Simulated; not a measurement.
# PtSe2/PtSe2 (aligned bilayer): band gap by G0W0 on HSE06, part 2 of 2

Wanted: the gap of PtSe2/PtSe2 (aligned bilayer) with a many-body correction, and the time that it takes.

HSE06, then G0W0 on it, plane waves, PAW. Known limits of the many-body steps: finite bands, screening cutoff and k mesh; no spin-orbit coupling in G0W0; no spin polarisation; screening cutoff under 40 eV.

So far. Step 2 (The starting point: HSE06): Over mesh and listed points the gap is 1.145 eV, from k = (0.067, 0.067, 0.000) to k = (0.250, 0.000, 0.000). The least direct gap found is 1.626 eV, at k = (0.200, 0.000, 0.000). On the 6×6×1 mesh alone the same run gives 1.515 eV, so that mesh misses an edge of HSE06: 1.515 − 1.145 = +0.370 eV.

In doubt: masses and optical values from hybrid runs of this build are listed as unsure (step 3), which bears on the screening that GW takes from such a start.

**3. The quasiparticle correction**

G0W0 replaces the xc potential by a self-energy built once from the orbitals of the start. Levels are corrected in the window of bands that the input names, at points of the mesh.

This step: G0W0 on HSE06, plane waves, PAW; PAW set soft_1.

input.yaml

```yaml
crystal:
  lattice:
    - [3.74, 0.0, 0.0]
    - [-1.87, 3.2389350102, 0.0]
    - [0.0, 0.0, 39.5]
  atoms:
    - { symbol: Pt, position: [0.0, 0.0, 0.4300956978] }
    - { symbol: Se, position: [0.3333333333, 0.6666666667, 0.4630343396] }
    - { symbol: Se, position: [0.6666666667, 0.3333333333, 0.3969395353] }
    - { symbol: Pt, position: [0.3333333333, 0.6666666667, 0.5699043022] }
    - { symbol: Se, position: [0.6666666667, 0.3333333333, 0.6030604647] }
    - { symbol: Se, position: [0.0, 0.0, 0.5369656604] }
  periodic: [true, true, false]
kpoints:
  mp_grid: { grid: [6, 6, 1] }
hamiltonian:
  xc: hse06
  pseudopotentials: { kind: paw, paw: { folder: soft_1 } }
scf:
  occupations: { method: fixed }
gw:
  n_empty_bands: 127
  ecut_chi: 31
  qp_bands: [v2, c2]
  qp_kpoints: band_edges
  screening: { model: contour_deformation }
```

Started as:

```console
$ dft run input.yaml --threads 32 --pin off --max-ram 82944MiB --backend cuda --events-out ev --progress --plain --runs-dir out --devices 1 --max-vram 78GiB
```

Numbers of over 12 decimals in the logs are rounded to 6 here.

Output:

```text
GPUs: using 1 of 1 available (devices: 1).
[...]
Crystal: 6 atoms, lattice volume = 478.488 Å³
Basis set: ecut = 420 eV, 9409 PW (Γ)
Bands: 60, of which v1, the nominal top of the filled ones, is band 50 counted from 1 (49 counted from 0)
Symmetry: 12 space group operations
[...]
k-points: 7 of 36
[...]
SCF iter   2: F=—  HF=-46931.598148 eV  |F-HF|=—  |Δ(HF+E_count)|=    1.81e0  Δρ=4.11e-2  dr2=1.78e1  ethr=9.10e-3  ⟨swp⟩=4.0  Hψ=1179  notcnv=0
[...]
SCF iter   8: F=-46928.091940 eV  HF=-46928.091990 eV  |F-HF|=5.00e-5  |Δ(HF+E_count)|=   8.24e-5  Δρ=1.39e-4  dr2=7.71e-5  ethr=1.05e-7  ⟨swp⟩=4.6  Hψ=1514  notcnv=0
SCF 1 stopped early in 8 iterations: F = -46928.091940 eV  dr2 = 7.71e-5
[...]
Frozen-core exchange: fock
SCF iter   1: F=—  HF=-46938.345583 eV  |F-HF|=—  |Δ(HF+E_count)|=         —  Δρ=3.28e-3  dr2=2.15e-2  ethr=7.71e-7  ⟨swp⟩=13.0  Hψ=2357  notcnv=0
[...]
SCF iter   2: F=—  HF=-46938.326553 eV  |F-HF|=—  |Δ(HF+E_count)|=   1.90e-2  Δρ=1.42e-3  dr2=8.97e-3  ethr=7.71e-7  ⟨swp⟩=4.0  Hψ=1575  notcnv=0
[...]
hybrid outer 1: dexx = +3.546e-2 eV, tail = 3.52e-4 eV
[...]
SCF 3 converged in 6 iterations: F = -46938.355119 eV  dr2 = 3.93e-8
[...]
k-point 2: bands = [... 46 lower, -7.4052, -7.2255, -7.1382, -6.6778, -4.0994, -3.3517, -3.1105, -2.7643]
  k-point 6: bands = [... 46 lower, -7.7050, -7.5956, -7.5489, -7.5489, -4.1836, -3.7762, -3.7762, -3.3679]
  the weakly bound empty levels are not read free of the cell's end (exact_exchange)
  guard bands above this table: 6 of the run's 60 bands. The solve was not asked for them (output.publish_guard_bands: true or output.eigenvalues: true publishes all)
--- G₀W₀: contour deformation, 7 samples at zero and on the imaginary axis and 1 off it, 36 q-points, 127 empty bands' worth ---
  eigenvalues of the whole cell's RPA ε∞ on this k-mesh (on a slab, of 1 + 4πα/V) = 1.2360, 4.6862, 4.6862; static W/v taken at q = 0 is 0.389124
  gw.qp_kpoints: band_edges: 6 of 7 stored k-points solved, in 1 pass; an edge of the gap read off the rows below is read off those points alone
    valence top: of the k-points left out ik 3 came nearest to being solved in a further pass, in band 50 (counted from 1, as in the quasiparticle table): it holds the edge there only if its correction is more favourable than any solved in that band by at least 1.640 eV; those differ by 0.222 eV
    conduction bottom: of the k-points left out ik 3 came nearest to being solved in a further pass, in band 51 (counted from 1, as in the quasiparticle table): it holds the edge there only if its correction is more favourable than any solved in that band by at least 0.773 eV; those differ by 0.130 eV
    ik  band        ε_KS         Σx   Σc(E_QP)       V_xc       Z   E_QP_lin       E_QP  E_QP is
     0    49     -6.1503   -17.6626     1.7795   -16.4707  0.7616    -5.5698    -5.5628  root
     0    50     -5.8700   -16.6255     1.5649   -15.5577  0.7595    -5.3779    -5.3729  root
     0    51     -2.6759   -16.8394    -2.4258   -20.2442  0.7375    -1.6579    -1.6968  root
     0    52     -2.6759   -16.8394    -2.4258   -20.2442  0.7375    -1.6579    -1.6968  root
     1    49     -6.3065   -19.0805     2.0766   -17.6280  0.7607    -5.6905    -5.6824  root
     1    50     -5.6985   -18.3351     1.7857   -17.1553  0.7621    -5.0993    -5.0925  root
     1    51     -4.0425   -15.8268    -2.1402   -18.8719  0.7684    -3.1136    -3.1376  root
     1    52     -3.7355   -15.9248    -2.2189   -19.0743  0.7630    -2.7747    -2.8049  root
     2    49     -7.1382   -19.2616     2.4085   -17.3872  0.7381    -6.6122    -6.6041  root
     2    50     -6.6778   -18.5292     2.2116   -16.8602  0.7494    -6.1424    -6.1352  root
     2    51     -4.0994   -16.6988    -2.2060   -19.8433  0.7650    -3.1347    -3.1610  root
     2    52     -3.3517   -16.0755    -2.4512   -19.4636  0.7508    -2.3818    -2.4148  root
     4    49     -6.3672   -17.9562     2.0444   -16.4390  0.7538    -5.8463    -5.8400  root
     4    50     -6.2370   -19.5707     2.1804   -18.0038  0.7570    -5.6315    -5.6235  root
     4    51     -4.0695   -15.0950    -2.2590   -18.2224  0.7659    -3.1789    -3.2010  root
     4    52     -3.9109   -16.3031    -2.3180   -19.5710  0.7631    -2.9321    -2.9611  root
     5    49     -7.1795   -21.8700     2.8852   -19.6308  0.7417    -6.5445    -6.5334  root
     5    50     -6.9754   -20.0850     2.5425   -18.1425  0.7467    -6.3849    -6.3755  root
     5    51     -4.1035   -15.2930    -2.2803   -18.4360  0.7649    -3.2189    -3.2408  root
     5    52     -3.5400   -15.9845    -2.5507   -19.4559  0.7543    -2.5835    -2.6193  root
     6    49     -7.5489   -23.4718     3.2730   -20.9181  0.7361    -6.8442    -6.8295  root
     6    50     -7.5489   -23.4718     3.2730   -20.9181  0.7361    -6.8442    -6.8295  root
     6    51     -4.1836   -15.0457    -2.3804   -18.2749  0.7649    -3.3140    -3.3348  root
     6    52     -3.7762   -15.6554    -2.4893   -19.0532  0.7572    -2.8390    -2.8677  root
```

Elapsed: 20 s, on 1 × NVIDIA GB200 (shared by 2 runs) with 32 threads of Arm Neoverse V2, shared host; peak memory 2.5 GiB.

This step gave:

```
bands summed                                    : 177
plane waves in the screening matrix             : 197
q-points in the mesh                            : 36
G0W0 gap over the corrected points              : 1.758 eV
k of the valence top                            : 0, 0.1667, 0
k of the conduction bottom                      : 0.3333, 0.3333, 0
starting gap on the mesh                        : 1.515 eV
Z at the valence top                            : 0.7621
Z at the conduction bottom                      : 0.7649
least direct G0W0 gap over the corrected points : 1.955 eV
```

Over 6 of 7 irreducible mesh points the G0W0 gap is 1.758 eV, from k = (0.000, 0.167, 0.000) to k = (0.333, 0.333, 0.000). The HSE06 gap of this run on the mesh is 1.515 eV. The two states that bound the G0W0 gap lie that far apart at the start, so the correction of the gap is 1.758 − 1.515 = +0.243 eV.

Labels follow the order of the start: v1 is the top filled band, c1 the lowest empty one; levels that stay degenerate share a row, the window can cut a multiplet, doubted levels are not marked in this list, bands outside the window were not corrected, and the list may be a part of the corrected levels. The levels before and after the correction (eV, zero at the valence-band top of each column):

|  | conduction bottom | valence top |
| --- | --- | --- |
| HSE06 | 1.51 | 0.00 |
| G0W0 | 1.76 | 0.00 |

|  | level | occupation | energy (eV) |
| --- | --- | --- | --- |
| HSE06 | (0 0.167 0) v2 | 2 | -0.608 |
| HSE06 | (0 0.167 0) v1 | 2 | 0.000 |
| HSE06 | (0 0.167 0) c1 | 0 | 1.656 |
| HSE06 | (0 0.167 0) c2 | 0 | 1.963 |
| HSE06 | (0.333 0.333 0) v2-v1 | 2 | -1.850 |
| HSE06 | (0.333 0.333 0) c1 | 0 | 1.515 |
| HSE06 | (0.333 0.333 0) c2 | 0 | 1.922 |
| G0W0 | (0 0.167 0) v2 | 2 | -0.590 |
| G0W0 | (0 0.167 0) v1 | 2 | 0.000 |
| G0W0 | (0 0.167 0) c1 | 0 | 1.955 |
| G0W0 | (0 0.167 0) c2 | 0 | 2.288 |
| G0W0 | (0.333 0.333 0) v2-v1 | 2 | -1.737 |
| G0W0 | (0.333 0.333 0) c1 | 0 | 1.758 |
| G0W0 | (0.333 0.333 0) c2 | 0 | 2.225 |

The parts of the quasiparticle energy for the two states that bound the G0W0 gap, in eV on the run's own scale (QP = start + Σx + Σc − Vxc, with Σc at the quasiparticle energy):

| edge | k | band | start | Σx | Σc | Vxc | Z | QP |
| --- | --- | --- | --- | --- | --- | --- | --- | --- |
| valence top | (0.000, 0.167, 0.000) | 50 | −5.699 | −18.335 | 1.786 | −17.155 | 0.762 | −5.093 |
| conduction bottom | (0.333, 0.333, 0.000) | 51 | −4.184 | −15.046 | −2.380 | −18.275 | 0.765 | −3.335 |

For a hybrid start, Vxc holds its share of exact exchange.

**4. The runs together**

Each gap is the least one over the points named; times are wall times on shared hosts, not benchmarks. A G0W0 time includes the run's own self-consistent start. Runs with listed points see these and the mesh alone, so an edge that moves elsewhere is missed.

| level | mesh | files, cutoff | bands summed, screening | points | gap (eV) | valence top | conduction bottom | least direct gap (eV) | time |
| --- | --- | --- | --- | --- | --- | --- | --- | --- | --- |
| HSE06 | 6×6×1 | soft_1 PAW, 420 eV | - | mesh and listed points | 1.145 | (0.067, 0.067, 0.000) | (0.250, 0.000, 0.000) | 1.626 | 15 s |
| G0W0@HSE06 | 6×6×1 | soft_1 PAW, 420 eV | 177, 31 eV | 6 of 7 irreducible mesh points | 1.758 | (0.000, 0.167, 0.000) | (0.333, 0.333, 0.000) | 1.955 | 20 s |

**5. Outcome**

| Property | Result |
| --- | --- |
| HSE06 gap over mesh and listed points | 1.145 eV, from k = (0.067, 0.067, 0.000) to k = (0.250, 0.000, 0.000) |
| G0W0@HSE06 gap over 6 of 7 irreducible mesh points | 1.758 eV, from k = (0.000, 0.167, 0.000) to k = (0.333, 0.333, 0.000) |
| GW settings | 6×6×1 mesh, 127 empty bands, screening to 31 eV, PAW set soft_1 files |
| known limits | finite bands, screening cutoff and k mesh; no spin-orbit coupling in G0W0; no spin polarisation; screening cutoff under 40 eV |

**Reading.** Over 6 of 7 irreducible mesh points the G0W0 gap is 1.758 eV, from k = (0.000, 0.167, 0.000) to k = (0.333, 0.333, 0.000). The HSE06 gap of this run on the mesh is 1.515 eV. The two states that bound the G0W0 gap lie that far apart at the start, so the correction of the gap is 1.758 − 1.515 = +0.243 eV. The valence state moves by −5.093 − (−5.699) = +0.606 eV and the conduction state by −3.335 − (−4.184) = +0.849 eV, on the run's own scale; how far single levels stand from their limit in bands is not shown. Over mesh and listed points, HSE06 puts the valence top at k = (0.067, 0.067, 0.000) and conduction bottom at k = (0.250, 0.000, 0.000), where no G0W0 correction was computed. The G0W0 gap over the whole zone is therefore not known from this run; at its settings it can only be equal to or under the 1.758 eV found, and no correction is carried over from another point. For the start itself the gap is 1.145 eV over mesh and listed points and 1.515 eV on the mesh of the G0W0 run. No second run with other bands and screening cutoff is shown, so the distance to the basis limit is not known. G0W0 on other starts in this series, not shown as steps and not all at these settings: 1.371 eV on PBE (6×6×1, soft_1 PAW, 162 bands, 29 eV). Two runs of this series at another level, not shown as steps, test spin-orbit coupling. PBE+SOC against PBE: 0.618 − 0.632 = −0.014 eV, with the same mesh, set of files (read in its fully relativistic form for the spin-orbit run) and cutoff, and both edges at the same k points. The spin-orbit run sees mesh and listed points alone, so its gap is an upper bound: the coupling can move an edge off these points, and the change over the zone, its sign included where it is small, is not known. What spin-orbit coupling does to the G0W0 levels was not computed, so no sum with the G0W0 gap is formed. The G0W0 runs are scalar-relativistic. The runs have no spin polarisation, and the cell holds Pt; whether a magnetic state lies lower is not shown here. Where d states form a band edge, one-shot GW is known to depend on its start; the orbital character of the edges was not analysed here. No pair of G0W0 runs that differ in the mesh alone is shown (6×6×1 is a supercell whose nearest images lie 22 Å apart), so the error from the mesh is not known here. G0W0 is shown with one set of atomic data (soft_1 PAW), so the error from the files is not known here. A screening cutoff under 40 eV is crude: G0W0@HSE06 with 177 bands at 31 eV.

[Paths, hosts, dates, memory and timing lines, banners, echoed tables and standing remarks are left out of the program output.]

[Logs are printed without paths, hosts, clocks, repeated set-up lines and the standing remarks that a program may print on its own settings, such as how far it seeks lower states.]

[Runs of the session that timed out or met a known fault of the program may be left out.]

[Cells called generated may have been cut or substituted from an entry of the Crystallography Open Database or the Materials Project.]

[Hosts, paths, dates, database ids (printed as entryN), source tags and the programs' standing remarks are cut or masked in the printed files.]
